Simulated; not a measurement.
# MgSnO3 (model cell, started as cubic perovskite with Sn in the octahedra): following an unstable mode, part 3 of 3

Which phase does MgSnO3 (model cell, started as cubic perovskite with Sn in the octahedra) fall into along its unstable mode, and how much energy does it gain?

DFT PBEsol, scalar-relativistic, plane waves, PAW; PAW set soft_1.

So far. Step 5 (Energy along the mode, all amplitudes (two of the runs …): The lowest of the steps tried is the last one, at 0.6 Å, 237 meV/atom below the parent; the bottom of the well need not coincide with a step. Step 7 (The new phase in its own primitive cell): The largest force component left is 0.029 meV/Å and the pressure is -0.004 GPa, within the tolerances set. The cell now holds 11.84 Å³/atom. The relaxed cell has a = 5.494, c = 7.842 Å (conventional setting).

The structure was built from a prototype and need not be the compound's stable phase.

**8. Modes of the new phase, k-mesh 6×6×6**

A relaxed structure may still be a saddle point, so its zone-centre modes are computed. The response to a homogeneous field gives the Born charges and the dielectric tensor.

input.yaml

```yaml
crystal:
  lattice:
    - [-2.7470698359, 2.7470698359, 3.920773283]
    - [2.7470698359, -2.7470698359, 3.920773283]
    - [2.7470698359, 2.7470698359, -3.920773283]
  atoms:
    - { symbol: Mg, position: [0.75, 0.25, 0.5] }
    - { symbol: Mg, position: [0.25, 0.75, 0.5] }
    - { symbol: Sn, position: [0.0, 0.0, 0.0] }
    - { symbol: Sn, position: [0.5, 0.5, 0.0] }
    - { symbol: O, position: [0.6603542561, 0.1603542561, 0.8207085122] }
    - { symbol: O, position: [0.3396457439, 0.8396457439, 0.1792914878] }
    - { symbol: O, position: [0.75, 0.75, 0.0] }
    - { symbol: O, position: [0.25, 0.25, 0.0] }
    - { symbol: O, position: [0.1603542561, 0.3396457439, 0.5] }
    - { symbol: O, position: [0.8396457439, 0.6603542561, 0.5] }
kpoints:
  mp_grid: { grid: [6, 6, 6] }
hamiltonian:
  xc: pbesol
  pseudopotentials: { kind: paw, paw: { folder: soft_1 }, xc_functional: pbe }
scf:
  occupations: { method: fixed }
output:
  eigenvalues: true
phonons:
  method: dfpt
  dielectric: true
  rigid_motions: translations
```

Started as:

```sh
dft run input.yaml --threads 8 --pin off --max-ram 16384MiB --backend cpu --events-out ev --progress --plain --runs-dir out
```

Numbers of over 12 decimals in the logs are rounded to 6 here.

Log:

```text
[...]
Crystal: 10 atoms, lattice volume = 118.351 Å³
Basis set: ecut = 420 eV, 2285 PW (Γ), exchange–correlation on 80×80×80 points (8 copies of the dense FFT grid, shifted against one another)
Bands: 52, of which v1, the nominal top of the filled ones, is band 42 counted from 1 (41 counted from 0)
Symmetry: 16 space group operations
k-points: 112 of 216 (irreducible under 1 space group operation, time reversal used)
[...]
SCF iter   1: F=—  HF=-19092.254314 eV  |F-HF|=—  |Δ(HF+E_count)|=         —  Δρ=6.68e-2  dr2=3.64e0  ethr=3.10e-3  ⟨swp⟩=4.0  Hψ=22034  notcnv=0  defer=828
[...]
SCF iter  12: F=-19091.673494 eV  HF=-19091.673494 eV  |F-HF|=1.46e-11  |Δ(HF+E_count)|=  3.64e-11  Δρ=1.45e-7  dr2=1.86e-11  ethr=1.00e-12  ⟨swp⟩=14.8  Hψ=37082  notcnv=0
SCF 1 converged in 12 iterations: F = -19091.673494 eV  dr2 = 1.86e-11
[...]
NSCF: frozen V_eff on 4 k-points
DFPT response loops at Γ: preconditioner auto → Resta (q_TF=auto, 2.577 Å⁻¹)  ε∞=6.1 (no band partly filled); β = 1.00, the filter's whole step (`scf.mixing.beta` (0.50) is not read by the response loops at its default; to damp them type it under 1.00, their step now; it binds the ground state too); Broyden in place of MSR1
── the response to a field inside a basis, on 6×6×6 k-points: an SCF that follows is theirs, and a resumed run solves both again ──
Bands: 43, of which v1, the nominal top of the filled ones, is band 42 counted from 1 (41 counted from 0)
k-points: 28 of 216
[...]
Eigensolver: Dense (28 Hₖ)
SCF iter   1: F=—  HF=-19091.255002 eV  |F-HF|=—  |Δ(HF+E_count)|=         —  Δρ=6.75e-4  dr2=1.65e-4  ethr=1.00e-1
[...]
SCF iter   6: F=-19091.255155 eV  HF=-19091.255155 eV  |F-HF|=2.24e-8  |Δ(HF+E_count)|=   6.06e-8  Δρ=6.51e-6  dr2=4.22e-8  ethr=2.32e-10
SCF 1 converged in 6 iterations: F = -19091.255155 eV  dr2 = 4.22e-8
[...]
WARN: field response: ε∞ stands inside a basis, on 6×6×6 points; the force constants stand on the 6×6×6 k-mesh, whose period is 13.83 times the interband length at k = (0.0000, 0.0000, 0.0000), direct gap 1.902 eV, under 14: take them and everything formed from them as unconverged, and compare with a denser kpoints.mp_grid
SCF converged after 12 iterations
Free energy (F): -19091.673494 eV
[...]
Internal energy: -19091.673494 eV  (E = F + TS)
E sigma→0 (E₀):  -19091.673494 eV
Fermi energy:    8.394731 eV
[...]
--- Band table (eV; the first three rows and the last of 112) ---
  k-point 0: bands = [... 38 lower, 8.0930, 8.0930, 8.1027, 8.1027, 10.0044, 12.6149, 14.1483, 16.2354, ... 6 higher]
  k-point 1: bands = [... 38 lower, 7.6881, 7.8580, 8.0525, 8.3010, 10.9140, 12.8073, 14.3803, 15.8503, ... 6 higher]
  k-point 2: bands = [... 38 lower, 7.4738, 7.9604, 8.0412, 8.3854, 12.3690, 13.3110, 14.9786, 15.2318, ... 6 higher]
  k-point 111: bands = [... 38 lower, 7.2328, 7.6368, 8.1948, 8.1948, 14.1079, 14.1416, 14.2415, 15.5046, ... 6 higher]
--- Phonons (Γ-DFPT): 8 representative perturbations + reference, on 112 of 216 k-points (Σ response iterations 31) ---
  k mesh reduced under 1 symmetry operation, with k and −k counted as one. Each operation leaves every solved perturbation unchanged. A smaller set is not considered because the run solves the response to a homogeneous field
  ASR residual: 1.306e-4 → 0.000e0 eV/Å²; symmetrization residual: 5.187e-6 eV/Å²
  ASR residual per site (eV/Å²): 6.62e-5 6.62e-5 1.65e-5 1.65e-5 5.13e-5 5.13e-5 1.31e-4 1.31e-4 5.13e-5 5.13e-5
  Γ frequencies (cm⁻¹): -288.40 -288.40 -194.43 -194.43 -76.98 -76.98 -69.90 0.00 0.00 0.00 130.86 203.23 203.23 219.36 219.36 223.93 282.76 311.26 311.26 327.03 360.06 360.06 434.73 498.12 517.41 570.29 624.92 624.92 841.25 842.22
  ε∞ (high-frequency dielectric tensor):
        4.382710     0.000000     0.000000
        0.000000     4.382710    -0.000000
        0.000000    -0.000000     4.189917
  softest optical mode at Γ: -288.40 cm⁻¹; the repairs (sum rule, projections) moved no ω² at Γ by more than (2.21 cm⁻¹)²
  Born effective charges Z* (e; rows j = field, columns β = displacement):
    site 0:
         2.34238   -0.00000    0.00000
        -0.00000    2.34238   -0.00000
         0.00000   -0.00000    2.53588
    site 1:
         2.34238   -0.00000    0.00000
        -0.00000    2.34238   -0.00000
         0.00000   -0.00000    2.53588
    site 2:
         4.02111   -0.41848   -0.00000
         0.41848    4.02111   -0.00000
         0.00000    0.00000    4.05273
    site 3:
         4.02111    0.41848    0.00000
        -0.41848    4.02111    0.00000
         0.00000   -0.00000    4.05273
    site 4:
        -2.32826    0.55086   -0.00000
         0.55086   -2.32826    0.00000
        -0.00000    0.00000   -1.72598
    site 5:
        -2.32826    0.55086   -0.00000
         0.55086   -2.32826    0.00000
        -0.00000    0.00000   -1.72598
    site 6:
        -1.70696   -0.00000   -0.00000
        -0.00000   -1.70696   -0.00000
        -0.00000   -0.00000   -3.13665
    site 7:
        -1.70696   -0.00000   -0.00000
        -0.00000   -1.70696    0.00000
        -0.00000    0.00000   -3.13665
    site 8:
        -2.32826   -0.55086    0.00000
        -0.55086   -2.32826   -0.00000
         0.00000    0.00000   -1.72598
    site 9:
        -2.32826   -0.55086    0.00000
        -0.55086   -2.32826   -0.00000
        -0.00000    0.00000   -1.72598
  Z* charge neutrality: 1.348e-2 e pre-enforcement
  solved inside a basis spanned on kpoints, on 6×6×6 k-points, its susceptibility summed on 10×10×12: ε∞ is read to err by 2.6e-2, Z* by 2.7e-2 e (field_mesh: kpoints solves on kpoints); Z* is corrected for what the basis lacks
  optical modes at Γ without the LO–TO term, one row a degenerate level:
      ω (cm⁻¹)  modes    IR ((D/Å)²/amu)
       -288.40      2             0.0000
       -194.43      2            45.9656
        -76.98      2             0.0000
        -69.90      1            26.6291
        130.86      1             0.0000
        203.23      2             0.1652
        219.36      2             8.9284
[...]
optical modes at Γ + LO–TO along q̂ = [1.0000, 0.0000, 0.0000]:
      ω (cm⁻¹)  modes    IR ((D/Å)²/amu)
[...]
optical modes at Γ + LO–TO along q̂ = [0.0000, 1.0000, 0.0000]:
      ω (cm⁻¹)  modes    IR ((D/Å)²/amu)
[...]
optical modes at Γ + LO–TO along q̂ = [0.0000, 0.0000, 1.0000]:
      ω (cm⁻¹)  modes    IR ((D/Å)²/amu)
[...]
223.93      1             0.0000
        311.26      2            22.5661
        327.03      1             0.0000
        360.06      2             0.0000
        400.57      1            20.9296
        434.73      1             0.0000
        498.12      1             0.0000
        517.41      1             0.0000
        570.29      1             0.0000
        624.92      2            38.7549
        842.22      1             0.0000
        924.32      1            40.3471
```

It took 5.4 min on 8 threads of Arm Neoverse V2, shared host; peak memory 2.9 GiB; 23 min of CPU time.

Numbers from this step:

```
sum-rule residual before enforcement                    : 1.31e-4 eV/Å²
miss of the charge sum rule                             : 0.01348 e
estimated error of the dielectric tensor                : 0.02557
estimated error of the Born charges                     : 0.02737 e
point group                                             : 4/mmm
highest optical mode at the zone centre (no LO-TO term) : 842.2 cm⁻¹
lowest optical zone-centre mode                         : -288.4 cm⁻¹
mean high-frequency dielectric constant                 : 4.318
largest Born charge (third of the trace)                : 4.032 e
top of the zone-centre spectrum with the field          : 924.3 cm⁻¹
```

Without the LO-TO term. Patterns of degenerate modes are one choice out of their space. The modes at Γ (shares of kinetic energy by element, %) (negative means imaginary):

```csv
mode,frequency (cm⁻¹),symmetry,Mg %,Sn %,O %
1,-288.4,Eg,5,0,95
2,-288.4,Eg,5,0,95
3,-194.4,Eu,37,0,63
4,-194.4,Eu,37,0,63
5,-77.0,Eg,76,0,24
6,-77.0,Eg,76,0,24
7,-69.9,A2u,76,1,22
8,0.0,acoustic,13,62,25
9,0.0,acoustic,13,62,25
10,0.0,acoustic,13,62,25
11,130.9,B2g,99,0,1
12,203.2,Eu,46,28,26
13,203.2,Eu,46,28,26
14,219.4,Eu,3,62,36
15,219.4,Eu,3,62,36
16,223.9,B1u,0,0,100
17,282.8,A2u,11,29,60
18,311.3,Eu,1,43,56
19,311.3,Eu,1,43,56
20,327.0,A1u,0,100,0
21,360.1,Eg,19,0,81
22,360.1,Eg,19,0,81
23,434.7,A1g,0,0,100
24,498.1,B1g,0,0,100
25,517.4,B2g,1,0,99
26,570.3,A2g,0,0,100
27,624.9,Eu,0,5,95
28,624.9,Eu,0,5,95
29,841.2,A2u,0,8,92
30,842.2,A2g,0,0,100
```

Displacements in mode 2 (-288.4 cm⁻¹), the largest set to 1:
```
Mg1 -0.01 -0.23  0.00
Mg2  0.01  0.23  0.00
Sn3  0.00  0.00  0.00
Sn4  0.00  0.00  0.00
O5   0.00  0.00  0.57
O6   0.00  0.00 -0.57
O7   0.04 -1.00  0.00
O8  -0.04  1.00  0.00
O9   0.00  0.00 -0.53
O10  0.00  0.00  0.53
```

Displacements in mode 21 (360.1 cm⁻¹), the largest set to 1:
```
Mg1  0.01 -0.57  0.00
Mg2 -0.01  0.57  0.00
Sn3  0.00  0.00  0.00
Sn4  0.00  0.00  0.00
O5   0.00  0.00  0.72
O6   0.00  0.00 -0.72
O7   0.01  1.00  0.00
O8  -0.01 -1.00  0.00
O9   0.00  0.00 -0.74
O10  0.00  0.00  0.74
```

Optical modes at the zone centre, without and with the macroscopic field of the longitudinal modes; each column is sorted by frequency, so a row need not hold one and the same mode. Modes with and without the field, by row:

```csv
rank among optical modes,no field (cm⁻¹),"q along (1, 0, 0) (cm⁻¹)","q along (0, 0, 1) (cm⁻¹)"
1,-288.4,-288.4,-288.4
2,-288.4,-288.4,-288.4
3,-194.4,-194.4,-194.4
4,-194.4,-77,-194.4
5,-77,-77,-77
6,-77,-69.9,-77
7,-69.9,76.9,130.9
8,130.9,130.9,203.2
9,203.2,203.2,203.2
10,203.2,203.5,209.4
11,219.4,219.4,219.4
12,219.4,223.9,219.4
13,223.9,245.3,223.9
14,282.8,282.8,311.3
15,311.3,311.3,311.3
16,311.3,327,327
17,327,360.1,360.1
18,360.1,360.1,360.1
19,360.1,402.6,400.6
20,434.7,434.7,434.7
21,498.1,498.1,498.1
22,517.4,517.4,517.4
23,570.3,570.3,570.3
24,624.9,624.9,624.9
25,624.9,713.3,624.9
26,841.2,841.2,842.2
27,842.2,842.2,924.3
```

Born charge (rows field, columns displacement) (e), principal values of the symmetric part by kind of site:

```csv
atom,atoms with these values,low,middle,high,mean
Mg1,2,2.34,2.34,2.54,2.41
Sn3,2,4.02,4.02,4.05,4.03
O5,4,-2.88,-1.78,-1.73,-2.13
O7,2,-3.14,-1.71,-1.71,-2.18
```

In full for Mg1:

```
2.34 0.00 0.00
0.00 2.34 0.00
0.00 0.00 2.54
```

High-frequency dielectric tensor:

```
4.38 0.00 0.00
0.00 4.38 0.00
0.00 0.00 4.19
```

Transverse modes; imaginary modes are left out. Infrared lines, with heights relative to the strongest:

```csv
position (cm⁻¹),relative intensity
131,0.0
203,0.4
219,23
224,0.0
283,25
311,58
327,0.0
360,0.0
435,0.0
498,0.0
517,0.0
570,0.0
625,100
841,71
842,0.0
```

Before it was imposed, the acoustic sum rule was missed by 1.3e-4 eV/Å² and the charge sum rule by 0.013 e. Small misses are needed for a sound result but don't prove that mesh and cutoff are converged. The lowest optical mode is imaginary, 288.4i cm⁻¹, so the energy falls along it.

The log warns of the k mesh: “the force constants stand on the 6×6×6 k-mesh, whose period is 13.83 times the interband length at k = (0.0000, 0.0000, 0.0000), direct gap 1.902 eV, under 14: take them and everything formed from them as unconverged”.

**9. Outcome**

| Property | Result |
| --- | --- |
| unstable mode of the parent | q = (-0.5, -0.5, -0.5), 326i cm⁻¹ |
| depth at the lowest point sampled | 237 meV/atom |
| largest atomic shift at that point | 0.6 Å |
| space group reached (within 0.01 Å) | I4/mcm |
| energy gained over the parent (first relaxation, on the mesh of the frozen mode) | 278 meV/atom |
| volume per atom, phase reached | 11.8 Å³ |
| gap on the k-mesh, phase reached | 1.61 eV |
| lowest optical zone-centre mode, phase reached | -288 cm⁻¹ |
| highest optical mode at the zone centre (no LO-TO term), phase reached | 842 cm⁻¹ |

What this shows: Along this mode the structure falls into I4/mcm, 278 meV/atom below the parent. At the parent's cell the well is 237.4 meV/atom deep on the steps tried, with its lowest point at a shift of 0.6 Å. That is the last step tried, so the steps alone don't bracket the bottom of the well. Relaxing atoms and cell changes the gain by +40.88 meV/atom against the lowest step (energies at zero smearing). The new phase still has an imaginary mode at the zone centre of its cell, so it is a saddle point on the way to a lower structure. Of the 4 patterns followed to their end from this parent, this one ends 238 meV/atom above the lowest, R-3c. Each path keeps the symmetry of its pattern, so a lower phase may lie along a pattern not tried. With the field response the log warns that the k mesh is coarse for the force constants too, so the frequencies may not be converged. The q mesh stands for a supercell only 8.0 Å across, so branches between the solved wavevectors are rough. Spin-orbit coupling is left out, which can matter for the heavy elements here. The PAW files were made for PBE and serve the other functionals too. The starting cell was built on a prototype and not taken from a measurement, so the phase need not exist.

[Logs are printed without paths, hosts, clocks, repeated set-up lines and the standing remarks that a program may print on its own settings, such as how far it seeks lower states.]

[Hosts, paths, dates, database ids (printed as entryN), source tags and the programs' standing remarks are cut or masked in the printed files.]
